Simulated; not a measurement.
# 1 ML Fe on Pt(111), fcc site, 3 substrate layers: parallel and opposed starts

Does 1 ML Fe on Pt(111), fcc site, 3 substrate layers prefer parallel or opposed moments?

Program: an electronic-structure code. Level of theory: PBE; plane-wave spin-polarised DFT, collinear, PAW, relaxation of atoms; PAW set soft_1. Results are calculated unless marked as measured.

## 1. Starting point

The cell holds 4 atoms: 3 Pt and 1 Fe. Cell: a = 2.773 Å, b = 2.773 Å, c = 20.636 Å, α = 90.0°, β = 90.0°, γ = 120.0°. pseudomorphic film on the measured substrate lattice, hard-sphere layer spacings, unrelaxed, 14 A of vacuum. Vacuum lies along c.

## 2. A first, coarse relaxation

The free atoms are relaxed at fixed cell.

File input.yaml:

```yaml
crystal:
  lattice:
    - [2.773131, 0.0, 0.0]
    - [-1.386566, 2.401602, 0.0]
    - [0.0, 0.0, 20.635847]
  atoms:
    - { symbol: Pt, position: [0.0, 0.0, 0.339216] }
    - { symbol: Pt, position: [0.666667, 0.333333, 0.44894] }
    - { symbol: Pt, position: [0.333333, 0.666667, 0.558664] }
    - { symbol: Fe, position: [0.0, 0.0, 0.660784], spin: 2.8 }
magnetization:
  spin_polarized: true
kpoints:
  mp_grid: { grid: [10, 10, 1] }
hamiltonian:
  xc: pbe
  pseudopotentials: { kind: paw, paw: { folder: soft_1 } }
scf:
  occupations: { method: fermi_dirac, width: 0.15 }
  lower_state_search: "off"
relax:
  adjacent_minimum: "off"
  f_tol: 0.05
  max_steps: 40
```

The run is started by

```
> dft run input.yaml --threads 4 --pin off --max-ram 8192MiB --backend cpu --events-out ev --progress --plain --runs-dir out
```

Numbers of over 12 decimals in the logs are rounded to 6 here.

The program printed:

```text
Warning: the atoms were moved onto the symmetric positions of the space group found under crystal.symmetry.tolerance 1.0e-5 (fractional; no operation is sought that the atoms, as they stand in a round, miss by more than twice it, and no atom is moved by as much as it), and the run uses the moved positions. Before a round's move an operation carried an atom to 2.77e-6 Å from where it should land, the largest such dist [...]
band count auto-derived: 45 (N_el = 70.0; filled up to band 35; 44 by the electrons, moments and atoms)
Engine: dft, aarch64-unknown-linux-gnu
Pseudopotentials: kind: paw
Pseudopotential: Pt, paw, valence charge 18, recommended cutoff 420 eV (normal), soft_1/Pt.paw
Pseudopotential: Fe, paw, valence charge 16, recommended cutoff 420 eV (normal), soft_1/Fe.paw
Functional definition: PBE
  parameter kappa = 0.804
  parameter beta = 0.066725
  exchange = pbe_x(kappa = kappa, mu = beta*pi^2/3)
  correlation = pbe_c(beta = beta)
Crystal: 4 atoms, lattice volume = 137.434 Å³
Basis set: ecut = 420 eV, 2697 PW (Γ), exchange–correlation on 40×40×288 points (8 copies of the dense FFT grid, shifted against one another)
Bands: 45, of which v1, the nominal top of the filled ones, is band 35 counted from 1 (34 counted from 0)
Symmetry: 6 space group operations
Space group: P3m1 (ITA 156), of the structure as read, at distance tolerance 5.2e-5 Å
Magnetic group: BNS 156.49 (UNI 1279), of the structure as read, at distance tolerance 5.2e-5 Å
k-points: 14 of 100 (time reversal used)
Non-local potential: Pt, projectors of the file, l = 0: 3, l = 1: 2, l = 2: 2, l = 3: 1
Non-local potential: Fe, projectors of the file, l = 0: 3, l = 1: 2, l = 2: 3, l = 3: 1
PAW form: soft (Blöchl's): semilocal exchange-correlation on the pseudo side does not see the compensation charge
PAW one-centre angular grid: Pt, 590 points (default); XC on 64 Gauss nodes
PAW one-centre angular grid: Fe, 590 points (default); XC on 64 Gauss nodes
Initial density: superposition of atomic densities (neutral atoms: chi_scale 0, normalization atom)
Starting moments: Σ|m| = 2.8 μB on 1 of 4 sites
Initial wavefunctions: pseudopotential atomic-orbital guess
Functional: x = pbe(κ = 0.804, μ = 0.219515), c = pbe(β = 0.066725)
SCF iter   1: F=—  HF=-42059.663986 eV  |F-HF|=—  |Δ(HF+E_count)|=         —  Δρ=1.84e-1 (↑6.10e-2 ↓1.84e-1)  dr2=3.89e2  dr2_m=7.04e0  M=0.418 μB ∫|m|=0.538 μB  β_m=0.30  ethr=3.10e-3  ⟨swp⟩=9.1  Hψ=5673  notcnv=0  defer=6
preconditioner: auto → LDOS  [metal: Δε(μ)=0.048 eV  Ē_g=7.739 eV  σ=0.150 eV  W_gap=0.08  n_scr=16 (ndim 8)  ℏωp=19.5 eV  f_vac=0.511  D(μ)=4.23/eV (n_scr^D=14)]
spin=Collinear: LDOS preconditioning applied to the charge; magnetization (m = ρ↑ − ρ↓) channel mixes plain (no charge-response kernel on spin).
SCF iter   2: F=—  HF=-42053.980025 eV  |F-HF|=—  |Δ(HF+E_count)|=    5.68e0  Δρ=4.70e-2 (↑3.81e-2 ↓4.70e-2)  dr2=6.95e1  dr2_m=5.94e-2  M=1.801 μB ∫|m|=1.961 μB  β_m=0.30  ethr=3.10e-3  ⟨swp⟩=2.9  Hψ=2310  notcnv=0  defer=22
SCF iter   3: F=—  HF=-42053.071080 eV  |F-HF|=—  |Δ(HF+E_count)|=   9.09e-1  Δρ=4.56e-2 (↑1.61e-2 ↓4.56e-2)  dr2=8.56e0  dr2_m=1.08e0  M=2.842 μB ∫|m|=2.970 μB  β_m=1.00  ethr=3.10e-3  ⟨swp⟩=2.6  Hψ=2099  notcnv=0  defer=28
SCF iter   4: F=—  HF=-42052.970422 eV  |F-HF|=—  |Δ(HF+E_count)|=   1.01e-1  Δρ=1.06e-2 (↑6.02e-3 ↓1.06e-2)  dr2=2.55e-1  dr2_m=5.43e-2  M=3.020 μB ∫|m|=3.212 μB  β_m=1.00  ethr=3.10e-3  ⟨swp⟩=2.0  Hψ=1578  notcnv=0  defer=26
SCF iter   5: F=—  HF=-42053.067606 eV  |F-HF|=—  |Δ(HF+E_count)|=   9.72e-2  Δρ=2.79e-3 (↑2.79e-3 ↓2.44e-3)  dr2=3.53e-2  dr2_m=3.84e-3  M=3.046 μB ∫|m|=3.265 μB  β_m=0.30  ethr=3.65e-4  ⟨swp⟩=2.1  Hψ=1866  notcnv=0  defer=26
Mixer restart at iter 5: flushing history
spin-set hold released at iteration 5 (site moments contracting): the magnetisation degrees of freedom join the quasi-Newton model from the next iteration; the mixer history was flushed
SCF iter   6: F=—  HF=-42053.180522 eV  |F-HF|=—  |Δ(HF+E_count)|=   1.13e-1  Δρ=4.49e-3 (↑2.98e-3 ↓4.49e-3)  dr2=5.33e-2  dr2_m=1.65e-2  M=3.124 μB ∫|m|=3.343 μB  β_m=0.65  ethr=5.04e-5  ⟨swp⟩=1.8  Hψ=1534  notcnv=0  defer=26
SCF iter   7: F=—  HF=-42053.291867 eV  |F-HF|=—  |Δ(HF+E_count)|=   1.11e-1  Δρ=8.28e-3 (↑3.05e-3 ↓8.28e-3)  dr2=3.86e-1  dr2_m=3.70e-2  M=3.242 μB ∫|m|=3.463 μB  β_m=0.82  ethr=5.04e-5  ⟨swp⟩=2.0  Hψ=2106  notcnv=0  defer=26
SCF iter   8: F=—  HF=-42053.324059 eV  |F-HF|=—  |Δ(HF+E_count)|=   3.22e-2  Δρ=5.71e-3 (↑3.94e-3 ↓5.71e-3)  dr2=2.45e-1  dr2_m=1.32e-3  M=3.302 μB ∫|m|=3.538 μB  β_m=0.66  ethr=5.04e-5  ⟨swp⟩=2.2  Hψ=2213  notcnv=0  defer=26
SCF iter   9: F=—  HF=-42053.311485 eV  |F-HF|=—  |Δ(HF+E_count)|=   1.26e-2  Δρ=2.29e-3 (↑7.04e-4 ↓2.29e-3)  dr2=9.27e-3  dr2_m=2.09e-3  M=3.213 μB ∫|m|=3.458 μB  β_m=0.70  ethr=5.04e-5  ⟨swp⟩=2.0  Hψ=2377  notcnv=0  defer=26
SCF iter  10: F=—  HF=-42053.313412 eV  |F-HF|=—  |Δ(HF+E_count)|=   1.93e-3  Δρ=6.59e-4 (↑6.59e-4 ↓3.63e-4)  dr2=1.01e-3  dr2_m=1.06e-4  M=3.231 μB ∫|m|=3.479 μB  β_m=0.66  ethr=1.32e-5  ⟨swp⟩=2.2  Hψ=2063  notcnv=0  defer=26
SCF iter  11: F=—  HF=-42053.313443 eV  |F-HF|=—  |Δ(HF+E_count)|=   3.12e-5  Δρ=1.90e-4 (↑1.54e-4 ↓1.90e-4)  dr2=1.31e-4  dr2_m=2.73e-5  M=3.226 μB ∫|m|=3.476 μB  β_m=0.63  ethr=1.45e-6  ⟨swp⟩=3.0  Hψ=2308  notcnv=0  defer=26
SCF iter  12: F=—  HF=-42053.313471 eV  |F-HF|=—  |Δ(HF+E_count)|=   2.79e-5  Δρ=1.44e-4 (↑5.96e-5 ↓1.44e-4)  dr2=2.02e-4  dr2_m=1.01e-5  M=3.224 μB ∫|m|=3.476 μB  β_m=0.82  ethr=1.87e-7  ⟨swp⟩=2.2  Hψ=1917  notcnv=0  defer=26
SCF iter  13: F=—  HF=-42053.313489 eV  |F-HF|=—  |Δ(HF+E_count)|=   1.76e-5  Δρ=8.28e-5 (↑3.95e-5 ↓8.28e-5)  dr2=6.63e-5  dr2_m=1.99e-6  M=3.225 μB ∫|m|=3.476 μB  β_m=0.81  ethr=1.87e-7  ⟨swp⟩=1.4  Hψ=1250  notcnv=0  defer=26
SCF iter  14: F=-42053.313483 eV  HF=-42053.313493 eV  |F-HF|=1.03e-5  |Δ(HF+E_count)|=   4.43e-6  Δρ=3.94e-5 (↑1.78e-5 ↓3.94e-5)  dr2=1.06e-5  dr2_m=2.75e-7  M=3.226 μB ∫|m|=3.478 μB  ethr=8.93e-8  ⟨swp⟩=4.0  Hψ=3617  notcnv=0
SCF 1 converged in 14 iterations: F = -42053.313483 eV  dr2 = 1.06e-5
[...]
relax step   1: F+E_penalty+E_count = -42053.31348298 eV  Δ(F+E_penalty+E_count) = +0.000e0 eV  max|allowed force component| = 9.454e-1 eV/Å  Δτ_max = 0.0000 Å  (14 SCF iters, dr2 threshold 6.25e-5 eV, accepted)
[...]
relax step   2: F+E_penalty+E_count = -42053.37108125 eV  Δ(F+E_penalty+E_count) = -5.760e-2 eV  max|allowed force component| = 2.711e-1 eV/Å  Δτ_max = 0.1901 Å  (8 SCF iters, dr2 threshold 5.59e-5 eV, accepted)
[...]
relax step   4: F+E_penalty+E_count = -42053.38732433 eV  Δ(F+E_penalty+E_count) = -8.240e-4 eV  max|allowed force component| = 1.405e-3 eV/Å  Δτ_max = 0.0142 Å  (9 SCF iters, accepted)
SCF converged after 9 iterations
Magnetization: 3.2642 μB (36.6321 up, 33.3679 down)
Absolute magnetization: 3.5023 μB (∫|ρ↑−ρ↓|, with the PAW one-centre terms)
Spin contamination: 0.4055 ħ² per cell (⟨S²⟩ above its minimum at these occupations)
Per-site moments (μB) at R_I (Å): [(-0.030882, 1.143917), (-0.00468905, 1.143917), (0.268860, 1.078903), (3.024016, 1.078903)]
Free energy (F): -42053.387324 eV
Harris-Foulkes:  -42053.387324 eV  (|F-HF|=9.17e-10)
Internal energy: -42052.967823 eV  (E = F + TS)
E sigma→0 (E₀):  -42053.177574 eV
Entropy (-TS):   -0.419501 eV (-104.875 meV/atom)
Fermi energy:    6.300107 eV
--- Per-component energies (eV) ---
  E_band       = -1702.772986
  E_kinetic    = 2112.396542
  E_local      = -81653.494016  (includes V_loc(G=0)·N_el)
  E_nonlocal   = 905.175638
  E_hartree    = 39581.919961
  E_xc         = -802.934752
  E_vxc        = -949.797823  (∫ρ·V_xc dr)
  E_paw        = -29835.519977  (= ΣΔE_a)
  E_vpaw       = -1280.900692  (= ΣTr[D̂ρ^β])
  E_aug_tail   = 0.002285  (compensation charges beyond the density's cutoff)
  E_ewald      = 27639.486495
  E_smearing   = -0.419501  (= −TS)
  E_closure    = 0.000000  (closes the sum)
  Σ components = -42053.387324   (vs F -42053.387324, Δ=0.00e0)
--- Forces (eV/Å), atoms counted from 1 ---
  atom   1  Pt    -0.00000000     0.00000000    -0.00093853
  atom   2  Pt     0.00000000     0.00000000     0.00105371
  atom   3  Pt    -0.00000000    -0.00000000     0.00130693
  atom   4  Fe    -0.00000000    -0.00000000    -0.00139961
  max |Σ_I F_I| component: 2.25e-5 eV/Å
--- Relaxed structure (4 steps of the walk, 4 accepted, 0 SCFs on fresh bases) ---
  F+E_penalty+E_count = -42053.38732433 eV   max|allowed force component| = 1.405e-3 eV/Å
  atoms:
    - { symbol: Pt, position: [-3.209156433829247e-18, 1.6045785062226575e-18, 0.333389] }
    - { symbol: Pt, position: [0.666667, 0.333333, 0.447524] }
    - { symbol: Pt, position: [0.333333, 0.666667, 0.563233] }
    - { symbol: Fe, position: [1.4726181837908708e-18, -7.363092246531496e-19, 0.663458] }
```

The job ended after 17 s (4 threads of Arm Neoverse V1, shared host; peak memory 0.49 GiB; 65 s of CPU time).

Step by step:

| step | energy less that of the first step (eV) | largest force component (eV/Å) |
| --- | --- | --- |
| 1 | 0.0000 | 0.9454 |
| 2 | -0.0576 | 0.2711 |
| 3 | -0.0730 | 0.0706 |
| 4 | -0.0738 | 0.0014 |

Forces are held to the 6 operations that the run works with; a distortion that breaks them can't arise in this run.

The atoms that moved most (Å):

| atom | dx | dy | dz | length |
| --- | --- | --- | --- | --- |
| Pt1 | 0.000 | 0.000 | -0.120 | 0.120 |
| Pt3 | 0.000 | 0.000 | 0.094 | 0.094 |
| Fe4 | 0.000 | 0.000 | 0.055 | 0.055 |
| Pt2 | 0.000 | 0.000 | -0.029 | 0.029 |

Final coordinates:

```xyz
4
Lattice="2.7731 0.0000 0.0000 -1.3866 2.4016 0.0000 0.0000 0.0000 20.6358" Properties=species:S:1:pos:R:3
Pt    0.0000    0.0000    6.8798
Pt    1.3866    0.8005    9.2350
Pt    0.0000    1.6011   11.6228
Fe    0.0000    0.0000   13.6910
```

The relaxation ends 18 meV an atom lower, with a largest force component of 0.0014 eV/Å.

## 3. Relaxing the structure

Starting from the last geometry, the atoms are relaxed further.

input.yaml, the sections that differ from step 2:

```yaml
crystal:
  lattice:
    - [2.77313106, 2.9e-07, 0.0]
    - [-1.38656578, 2.4016018, 0.0]
    - [0.0, 0.0, 20.635847]
  atoms:
    - { symbol: Pt, position: [0.0, 0.0, 0.33338934] }
    - { symbol: Pt, position: [0.66666667, 0.33333333, 0.44752391] }
    - { symbol: Pt, position: [0.33333333, 0.66666667, 0.56323301] }
    - { symbol: Fe, position: [0.0, 0.0, 0.66345774], spin: 2.8 }
kpoints:
  mp_grid: { grid: [14, 14, 1] }
relax:
  adjacent_minimum: "off"
  f_tol: 0.01
  max_steps: 60
# magnetization, hamiltonian, scf: as in step 2
```

The program printed:

```text
[...]
Crystal: 4 atoms, lattice volume = 137.434 Å³
Basis set: ecut = 420 eV, 2697 PW (Γ), exchange–correlation on 40×40×288 points (8 copies of the dense FFT grid, shifted against one another)
Bands: 45, of which v1, the nominal top of the filled ones, is band 35 counted from 1 (34 counted from 0)
Symmetry: 6 space group operations
[...]
k-points: 24 of 196 (time reversal used)
[...]
Starting moments: Σ|m| = 2.8 μB on 1 of 4 sites
[...]
SCF iter   1: F=—  HF=-42059.524065 eV  |F-HF|=—  |Δ(HF+E_count)|=         —  Δρ=1.82e-1 (↑6.04e-2 ↓1.82e-1)  dr2=3.89e2  dr2_m=6.91e0  M=0.474 μB ∫|m|=0.571 μB  β_m=0.30  ethr=3.10e-3  ⟨swp⟩=8.6  Hψ=9503  notcnv=0  defer=3
[...]
SCF iter  16: F=-42053.405737 eV  HF=-42053.405737 eV  |F-HF|=7.67e-8  |Δ(HF+E_count)|=   6.55e-8  Δρ=4.85e-6 (↑2.95e-6 ↓4.85e-6)  dr2=8.86e-8  dr2_m=4.52e-9  M=3.244 μB ∫|m|=3.481 μB  ethr=3.57e-9  ⟨swp⟩=3.0  Hψ=7093  notcnv=0
SCF 1 converged in 16 iterations: F = -42053.405737 eV  dr2 = 8.86e-8
[...]
relax step   1: F+E_penalty+E_count = -42053.40573678 eV  Δ(F+E_penalty+E_count) = +0.000e0 eV  max|allowed force component| = 4.285e-2 eV/Å  Δτ_max = 0.0000 Å  (16 SCF iters, dr2 threshold 2.50e-6 eV, accepted)
[...]
relax step   2: F+E_penalty+E_count = -42053.40550635 eV  Δ(F+E_penalty+E_count) = +2.304e-4 eV  max|allowed force component| = 7.122e-2 eV/Å  Δτ_max = 0.0149 Å  (8 SCF iters, dr2 threshold 1.15e-7 eV, rejected (line search))
[...]
relax step   3: F+E_penalty+E_count = -42053.40593965 eV  Δ(F+E_penalty+E_count) = -2.029e-4 eV  max|allowed force component| = 1.665e-3 eV/Å  Δτ_max = 0.0054 Å  (8 SCF iters, accepted)
SCF converged after 8 iterations
Magnetization: 3.2450 μB (36.6225 up, 33.3775 down)
Absolute magnetization: 3.4832 μB (∫|ρ↑−ρ↓|, with the PAW one-centre terms)
[...]
Per-site moments (μB) at R_I (Å): [(-0.030946, 1.143917), (-0.00696799, 1.143917), (0.250925, 1.080006), (3.023961, 1.080006)]
Free energy (F): -42053.405940 eV
[...]
Internal energy: -42052.995167 eV  (E = F + TS)
E sigma→0 (E₀):  -42053.200553 eV
Entropy (-TS):   -0.410773 eV (-102.693 meV/atom)
Fermi energy:    6.289438 eV
[...]
--- Forces (eV/Å), atoms counted from 1 ---
  atom   1  Pt    -0.00000000     0.00000000    -0.00080300
  atom   2  Pt    -0.00000000     0.00000000     0.00165423
  atom   3  Pt     0.00000000    -0.00000000    -0.00049783
  atom   4  Fe     0.00000000    -0.00000000    -0.00039763
  max |Σ_I F_I| component: 4.42e-5 eV/Å
--- Relaxed structure (3 steps of the walk, 2 accepted, 0 SCFs on fresh bases) ---
  F+E_penalty+E_count = -42053.40593965 eV   max|allowed force component| = 1.665e-3 eV/Å
  atoms:
    - { symbol: Pt, position: [-1.7504949647255433e-19, 0, 0.333652] }
    - { symbol: Pt, position: [0.666667, 0.333333, 0.447404] }
    - { symbol: Pt, position: [0.333333, 0.666667, 0.563080] }
    - { symbol: Fe, position: [0, 0, 0.663468] }
```

Elapsed: 22 s, on 4 threads; peak memory 0.56 GiB; 84 s of CPU time.

Relaxation path:

| step | energy less that of the first step (eV) | largest force component (eV/Å) |
| --- | --- | --- |
| 1 | 0.0000 | 0.0429 |
| 2 | 0.0002 | 0.0712 |
| 3 | -0.0002 | 0.0017 |

Relaxation step 2 was tried and not accepted.

Forces are held to the 6 operations that the run works with; a distortion that breaks them can't arise in this run.

Final coordinates:

```cif
data_structure
_symmetry_space_group_name_H-M 'P 1'
_symmetry_Int_Tables_number 1
_cell_length_a 2.7731
_cell_length_b 2.7731
_cell_length_c 20.6358
_cell_angle_alpha 90.000
_cell_angle_beta 90.000
_cell_angle_gamma 120.000
_cell_volume 137.43
loop_
_atom_site_label
_atom_site_type_symbol
_atom_site_fract_x
_atom_site_fract_y
_atom_site_fract_z
_atom_site_occupancy
Pt1 Pt 0.00000 0.00000 0.33365 1
Pt2 Pt 0.66667 0.33333 0.44740 1
Pt3 Pt 0.33333 0.66667 0.56308 1
Fe4 Fe 0.00000 0.00000 0.66347 1
```

[end of part 1 of 2]

[Logs and program files are shortened in this print: banners, set-up blocks, solver, clock and traceback lines can be left out without a mark of their own.]

[Logs are printed without paths, hosts, clocks, repeated set-up lines and the standing remarks that a program may print on its own settings, such as how far it seeks lower states.]

[Hosts, paths, dates, database ids (printed as entryN), source tags and the programs' standing remarks are cut or masked in the printed files.]

[Where a cell is said to come from a database of computed structures, the database is the Materials Project.]
